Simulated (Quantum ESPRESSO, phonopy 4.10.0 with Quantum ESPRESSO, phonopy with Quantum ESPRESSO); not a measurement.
**WS2, 1 layer: zone-centre modes from displaced atoms**

Is this structure of WS2, 1 layer stable at the zone centre?

Main program and level: Quantum ESPRESSO 7.5; DFT PBEsol+D3, plane waves, GBRV ultrasoft pseudopotentials (first level).

Report form: the programs' logs are mostly left out.

## 1. The structure

The cell holds 3 atoms: 1 W and 2 S. Cell: a = 3.155 Å, b = 3.155 Å, c = 18.140 Å, α = 90.0°, β = 90.0°, γ = 120.0°. Vacuum lies along c.

Structure file:

```
W S
1.0
     1.57750   -2.73231    0.00000
     1.57750    2.73231    0.00000
     0.00000    0.00000   18.14000
W S
1 2
Direct
  0.33333 0.66667 0.50000
  0.66667 0.33333 0.58655
  0.66667 0.33333 0.41345
```

## 2. Relaxing the cell, Quantum ESPRESSO PBEsol+D3

A level has its own equilibrium cell, which is sought here; levels that aren't relaxed below take the first one's cell. Plane waves with GBRV ultrasoft potentials: the basis doesn't move with the atoms and converges with the cutoff.

The input, relax.py:

```python
import os
import numpy as np
from ase.io import read, write
from ase.calculators.espresso import Espresso, EspressoProfile
from ase.constraints import FixSymmetry
from ase.optimize import BFGS
from ase.filters import FrechetCellFilter

def calculator(label):
    return Espresso(profile=EspressoProfile(command='mpirun -n 4 pw.x -nk 4', pseudo_dir=os.path.abspath('pseudo')), directory=label,
                    pseudopotentials={'W': 'W.upf', 'S': 'S.upf'}, kpts=(9, 9, 1),
                    input_data=dict(ecutwfc=54.0, ecutrho=324.0, occupations='smearing', smearing='gaussian', degauss=0.002, conv_thr=1e-10,
                                    mixing_beta=0.7, electron_maxstep=200, tprnfor=True, tstress=True, vdw_corr='dft-d3', dftd3_version=3))

atoms = read('POSCAR')
atoms.set_constraint(FixSymmetry(atoms, symprec=1e-3))
atoms.calc = calculator('relax')
opt = BFGS(FrechetCellFilter(atoms, mask=[1, 1, 0, 0, 0, 1]), trajectory='relax.traj')
if not opt.run(fmax=0.002, steps=80):
    raise RuntimeError('relaxation not converged')
print('cell', atoms.cell.cellpar().round(4), 'volume per atom', round(atoms.get_volume() / len(atoms), 4))
```

The input, POSCAR:

```
W  S 
 1.0000000000000000
     1.5774999999999999   -2.7323101489399035    0.0000000000000000
     1.5774999999999999    2.7323101489399035    0.0000000000000000
     0.0000000000000000    0.0000000000000000   18.1400000000000006
 W   S  
   1   2
Direct
  0.3333333333333333  0.6666666666666666  0.5000000000000000
  0.6666666666666666  0.3333333333333334  0.5865490628445424
  0.6666666666666666  0.3333333333333334  0.4134509371554576
```

Launch:

```bash
python relax.py
```

The job ended after 2.5 min (4 MPI ranks of Arm Neoverse V1, shared host; 9.8 min of CPU time).

Step by step:

| step | energy less that of the first step (eV) | largest force (eV/Å) | volume (Å³) |
| --- | --- | --- | --- |
| 1 | 0.0000 | 0.1243 | 156.37 |
| 2 | -0.0017 | 0.0627 | 156.03 |
| 3 | -0.0033 | 0.0666 | 155.15 |
| 4 | -0.0035 | 0.0614 | 155.04 |
| 5 | -0.0038 | 0.0064 | 154.58 |
| 6 | -0.0038 | 0.0007 | 154.59 |

| cell as run | before | after | change |
| --- | --- | --- | --- |
| a (Å) | 3.155 | 3.137 | -0.6 % |
| b (Å) | 3.155 | 3.137 | -0.6 % |

The relaxed structure:

```cif
data_structure
_symmetry_space_group_name_H-M 'P 1'
_symmetry_Int_Tables_number 1
_cell_length_a 3.1370
_cell_length_b 3.1370
_cell_length_c 18.1400
_cell_angle_alpha 90.000
_cell_angle_beta 90.000
_cell_angle_gamma 120.000
_cell_volume 154.59
loop_
_atom_site_label
_atom_site_type_symbol
_atom_site_fract_x
_atom_site_fract_y
_atom_site_fract_z
_atom_site_occupancy
W1 W 0.33333 0.66667 0.50000 1
S2 S 0.66667 0.33333 0.58657 1
S3 S 0.66667 0.33333 0.41343 1
```

Numbers from this step:

* area per atom: 2.841 Å²

The cutoff is raised for this step, since the stress converges more slowly than the forces and a low one would shrink the cell.

## 3. Forces on displaced atoms, Quantum ESPRESSO PBEsol+D3 (own cell)

At the zone centre all cells move alike, so single atoms of the unit cell are moved, by 0.02 Å along the few directions that symmetry leaves unlike. In this tall cell the chosen directions point almost along c, so the in-plane shifts are only some thousandths of an Å and the in-plane and shear modes carry more noise.

The input, forces.py:

```python
import os
import numpy as np
from ase.io import read, write
from ase.calculators.espresso import Espresso, EspressoProfile
from glob import glob

def calculator(label):
    return Espresso(profile=EspressoProfile(command='mpirun -n 4 pw.x -nk 4', pseudo_dir=os.path.abspath('pseudo')), directory=label,
                    pseudopotentials={'W': 'W.upf', 'S': 'S.upf'}, kpts=(9, 9, 1),
                    input_data=dict(ecutwfc=40.0, ecutrho=240.0, occupations='smearing', smearing='gaussian', degauss=0.002, conv_thr=1e-10,
                                    mixing_beta=0.7, electron_maxstep=200, tprnfor=True, tstress=False, vdw_corr='dft-d3', dftd3_version=3))

forces = []
for name in sorted(glob('POSCAR-*')):
    atoms = read(name, format='vasp')
    atoms.calc = calculator(name.replace('POSCAR', 'disp'))
    forces.append(atoms.get_forces())
    print(name, 'energy', round(atoms.get_potential_energy(), 6), 'eV  largest force', round(float(abs(forces[-1]).max()), 5), 'eV/A', flush=True)
np.save('forces.npy', np.array(forces))
```

The input, POSCAR:

```
W  S 
 1.0000000000000000
     1.5684842215729753   -2.7166943626345126    0.0000000000000000
     1.5684842215729753    2.7166943626345126    0.0000000000000000
     0.0000000000000000    0.0000000000000000   18.1400000000000006
 W   S  
   1   2
Direct
  0.3333333333333333  0.6666666666666666  0.5000000000000000
  0.6666666666666667  0.3333333333333333  0.5865736000000000
  0.6666666666666667  0.3333333333333333  0.4134264000000000
```

The input, displace.py:

```python
import phonopy
from phonopy.interface.calculator import read_crystal_structure, write_supercells_with_displacements

cell, info = read_crystal_structure('POSCAR', interface_mode='vasp')
ph = phonopy.Phonopy(cell, supercell_matrix=[1, 1, 1], primitive_matrix='P')
ph.generate_displacements(distance=0.02)
write_supercells_with_displacements('vasp', ph.supercell, ph.supercells_with_displacements)
ph.save('phonopy_disp.yaml')
print(len(ph.supercells_with_displacements), 'displaced supercells of', len(ph.supercell), 'atoms')
```

Launch:

```bash
python displace.py
python forces.py
```

The job ended after 88 s (4 MPI ranks).

The largest force components lie between 0.36 and 0.67 eV/Å. The forces are taken at 40 Ry, well under the cutoff of the relaxation, so they carry a larger basis error.

## 4. From forces to phonons, Quantum ESPRESSO PBEsol+D3 (own cell)

Forces over shifts give the constants, symmetry fills in the rest, and the drift of the forces is removed so that the acoustic modes vanish at Γ.

The input, phonons.py:

```python
import numpy as np
import phonopy

ph = phonopy.load('phonopy_disp.yaml', produce_fc=False, is_nac=False)
f = np.load('forces.npy')
ph.forces = f - f.mean(axis=1, keepdims=True)
ph.produce_force_constants()
ph.symmetrize_force_constants()
ph.run_qpoints([[0, 0, 0]])
print('THz', np.round(ph.qpoints.frequencies[0], 3))
ph.set_irreps([0, 0, 0], degeneracy_tolerance=0.05)
ph.show_irreps()
```

Launch:

```bash
python phonons.py
```

Worked out from the results:

- highest optical zone-centre mode (no LO-TO term): 440.3 cm⁻¹
- lowest optical zone-centre mode: 296.3 cm⁻¹

No LO-TO term; unit eigenvectors of the mass-weighted matrix. Modes at Γ, with each element's share of the kinetic energy:

| mode | frequency (cm⁻¹) | W % | S % |
| --- | --- | --- | --- |
| 1 | 0.0 | 74 | 26 |
| 2 | 0.0 | 74 | 26 |
| 3 | 0.0 | 74 | 26 |
| 4 | 296.3 | 0 | 100 |
| 5 | 296.3 | 0 | 100 |
| 6 | 357.6 | 26 | 74 |
| 7 | 357.6 | 26 | 74 |
| 8 | 416.5 | 0 | 100 |
| 9 | 440.3 | 26 | 74 |

Displacements in mode 4 (296.3 cm⁻¹), the largest set to 1:
```
W1   0.00  0.00  0.00
S2   1.00 -0.74  0.00
S3  -1.00  0.74  0.00
```

Displacements in mode 6 (357.6 cm⁻¹), the largest set to 1:
```
W1  -0.35  0.00  0.00
S2   1.00  0.00  0.00
S3   1.00  0.00  0.00
```

The lowest optical mode at Γ lies at 296 cm⁻¹.

## 5. The level's own cell, Quantum ESPRESSO LDA

A level has its own equilibrium cell, which is sought here; levels that aren't relaxed below take the first one's cell. Plane waves with JTH PAW potentials: the basis doesn't move with the atoms and converges with the cutoff.

The potential files change with the level, under the same file names as before.

This step: DFT LDA, scalar-relativistic, plane waves, JTH PAW pseudopotentials (Quantum ESPRESSO 7.5).

Changes to relax.py since step 2:

```diff
@@ -11,4 +11,4 @@
                     pseudopotentials={'W': 'W.upf', 'S': 'S.upf'}, kpts=(9, 9, 1),
-                    input_data=dict(ecutwfc=54.0, ecutrho=324.0, occupations='smearing', smearing='gaussian', degauss=0.002, conv_thr=1e-10,
-                                    mixing_beta=0.7, electron_maxstep=200, tprnfor=True, tstress=True, vdw_corr='dft-d3', dftd3_version=3))
+                    input_data=dict(ecutwfc=54.0, ecutrho=270.0, occupations='smearing', smearing='gaussian', degauss=0.002, conv_thr=1e-10,
+                                    mixing_beta=0.7, electron_maxstep=200, tprnfor=True, tstress=True))
```

POSCAR is that of step 3.

Launch:

```bash
python relax.py
```

It took 75 s on 4 MPI ranks.

Relaxation path:

| step | energy less that of the first step (eV) | largest force (eV/Å) | volume (Å³) |
| --- | --- | --- | --- |
| 1 | 0.0000 | 0.2960 | 154.59 |
| 2 | -0.0033 | 0.1845 | 154.25 |
| 3 | -0.0055 | 0.0133 | 153.64 |
| 4 | -0.0055 | 0.0088 | 153.63 |
| 5 | -0.0055 | 0.0022 | 153.55 |
| 6 | -0.0055 | 0.0020 | 153.51 |

| cell as run | before | after | change |
| --- | --- | --- | --- |
| a (Å) | 3.137 | 3.126 | -0.4 % |
| b (Å) | 3.137 | 3.126 | -0.4 % |

The atoms that moved most (Å, along periodic axes as changes of fractional coordinates times the final cell, across vacuum about the mean position):

| atom | dx | dy | dz | length |
| --- | --- | --- | --- | --- |
| S2 | 0.000 | 0.000 | -0.010 | 0.010 |
| S3 | 0.000 | 0.000 | 0.010 | 0.010 |

Final coordinates:

```
CELL_PARAMETERS angstrom
1.56299 -2.70718 0.00000
1.56299 2.70718 0.00000
0.00000 0.00000 18.14000
ATOMIC_POSITIONS crystal
W 0.33333 0.66667 0.50000
S 0.66667 0.33333 0.58601
S 0.66667 0.33333 0.41399
```

Worked out from the results:

```
area per atom : 2.821 Å²
```

The cutoff is raised for this step, since the stress converges more slowly than the forces and a low one would shrink the cell.

## 6. Displaced cells, Quantum ESPRESSO LDA (own cell)

In this tall cell the chosen directions point almost along c, so the in-plane shifts are only some thousandths of an Å and the in-plane and shear modes carry more noise.

Changes to forces.py since step 3:

```diff
@@ -9,4 +9,4 @@
                     pseudopotentials={'W': 'W.upf', 'S': 'S.upf'}, kpts=(9, 9, 1),
-                    input_data=dict(ecutwfc=40.0, ecutrho=240.0, occupations='smearing', smearing='gaussian', degauss=0.002, conv_thr=1e-10,
-                                    mixing_beta=0.7, electron_maxstep=200, tprnfor=True, tstress=False, vdw_corr='dft-d3', dftd3_version=3))
+                    input_data=dict(ecutwfc=40.0, ecutrho=200.0, occupations='smearing', smearing='gaussian', degauss=0.002, conv_thr=1e-10,
+                                    mixing_beta=0.7, electron_maxstep=200, tprnfor=True, tstress=False))
```

The input, POSCAR:

```
W  S 
 1.0000000000000000
     1.5629912874749263   -2.7071803216940653    0.0000000000000000
     1.5629912874749259    2.7071803216940649    0.0000000000000000
     0.0000000000000000    0.0000000000000000   18.1400000000000006
 W   S  
   1   2
Direct
  0.3333333333333333  0.6666666666666666  0.5000000000000000
  0.6666666666666666  0.3333333333333333  0.5860085000000000
  0.6666666666666666  0.3333333333333333  0.4139915000000000
```

displace.py is that of step 3.

Launch:

```bash
python displace.py
python forces.py
```

Wall time 62 s (4 MPI ranks); 4.1 min of CPU time.

The largest force components lie between 0.36 and 0.68 eV/Å. The forces are taken at 40 Ry, well under the cutoff of the relaxation, so they carry a larger basis error.

## 7. Force constants by phonopy, Quantum ESPRESSO LDA (own cell)

phonons.py is that of step 4.

Launch:

```bash
python phonons.py
```

Numbers from this step:

| Item | Value |
| --- | --- |
| highest optical zone-centre mode (no LO-TO term) | 443.0 cm⁻¹ |
| lowest optical zone-centre mode | 299.9 cm⁻¹ |

No LO-TO term; unit eigenvectors of the mass-weighted matrix. Modes at Γ, with each element's share of the kinetic energy:

| mode | frequency (cm⁻¹) | W % | S % |
| --- | --- | --- | --- |
| 1 | 0.0 | 74 | 26 |
| 2 | 0.0 | 74 | 26 |
| 3 | 0.0 | 74 | 26 |
| 4 | 299.9 | 0 | 100 |
| 5 | 299.9 | 0 | 100 |
| 6 | 361.1 | 26 | 74 |
| 7 | 361.1 | 26 | 74 |
| 8 | 421.5 | 0 | 100 |
| 9 | 443.0 | 26 | 74 |

The highest optical mode goes from 440.3 cm⁻¹ in the first level to 443.0 cm⁻¹, in a cell 0.7 % smaller, which alone would push it that way.

## 8. The two compared: Quantum ESPRESSO PBEsol+D3 GBRV ultrasoft 40 (own cell) and Quantum ESPRESSO LDA JTH PAW 40 (own cell)

Modes are matched by rank at each shared wavevector, so modes of unlike symmetry can be paired where their order differs.

Numbers from this step:

| Property | Result |
| --- | --- |
| root-mean-square difference | 3.69 cm⁻¹ |
| largest difference | 4.96 cm⁻¹ |

Mode numbers are those of the first run; the acoustic modes at Γ are left out. Frequencies side by side, by row:

| q (reciprocal lattice) | mode | Quantum ESPRESSO PBEsol+D3 GBRV ultrasoft 40 (own cell) (cm⁻¹) | Quantum ESPRESSO LDA JTH PAW 40 (own cell) (cm⁻¹) |
| --- | --- | --- | --- |
| 0 0 0 | 4 | 296.3 | 299.9 |
| 0 0 0 | 5 | 296.3 | 299.9 |
| 0 0 0 | 6 | 357.6 | 361.1 |
| 0 0 0 | 7 | 357.6 | 361.1 |
| 0 0 0 | 8 | 416.5 | 421.5 |
| 0 0 0 | 9 | 440.3 | 443 |

The largest difference on the solved modes is 5.0 cm⁻¹, 1.1 % of the first level's highest frequency, between 417 and 421 cm⁻¹ as paired by rank.

## 9. All levels side by side

Results and cost are set side by side.

Optical modes at the zone centre, no LO-TO term; the CPU times of displaced-cell rows hold their relaxation where they had one. Levels:

| level | volume (Å³/atom) | highest (cm⁻¹) | median (cm⁻¹) | lowest optical (cm⁻¹) | imaginary modes | CPU time (s) |
| --- | --- | --- | --- | --- | --- | --- |
| Quantum ESPRESSO PBEsol+D3 GBRV ultrasoft 40 (own cell) | 51.53 | 440.3 | 357.6 | 296.3 | 0 | 940.2 |
| Quantum ESPRESSO LDA JTH PAW 40 (own cell) | 51.17 | 443 | 361.1 | 299.9 | 0 | 539.3 |

The highest mode spans 440.3 to 443.0 cm⁻¹ over the rows.

## 10. Summary of results

| Property | Result |
| --- | --- |
| space group after relaxation | P-6m2 |
| highest and lowest optical mode, Quantum ESPRESSO PBEsol+D3 GBRV ultrasoft 40 (own cell) | 440 and 296 cm⁻¹ |
| highest and lowest optical mode, Quantum ESPRESSO LDA JTH PAW 40 (own cell) | 443 and 300 cm⁻¹ |
| highest optical zone-centre mode (no LO-TO term) (first level) | 440.3 cm⁻¹ |

In words: With Quantum ESPRESSO PBEsol+D3 the optical modes of WS2 at the zone centre run from 296 to 440 cm⁻¹, so it is stable at Γ. Each in its own relaxed cell, Quantum ESPRESSO LDA JTH PAW 40 misses Quantum ESPRESSO PBEsol+D3 GBRV ultrasoft 40 by 0.84 % of its highest frequency (root mean square). Where modes are paired by rank, a crossing of modes can hide larger changes than these shares show. No row of the table has an imaginary mode at the zone centre; other wavevectors were not solved. These are harmonic frequencies at zero temperature: anharmonic shifts and linewidths and thermal expansion are left out. Spin-orbit coupling is left out, which can matter for the heavy elements here. The sheet is repeated along c with vacuum between and no cut of the Coulomb interaction. The cell holds a single layer. Volumes include the vacuum, so their changes are changes of area.

[Host names and launcher messages were left out of these logs when they were recorded.]

[Logs are printed without paths, hosts, clocks, repeated set-up lines and the standing remarks that a program may print on its own settings, such as how far it seeks lower states.]

[Hosts, paths, dates, database ids (printed as entryN), source tags and the programs' standing remarks are cut or masked in the printed files.]
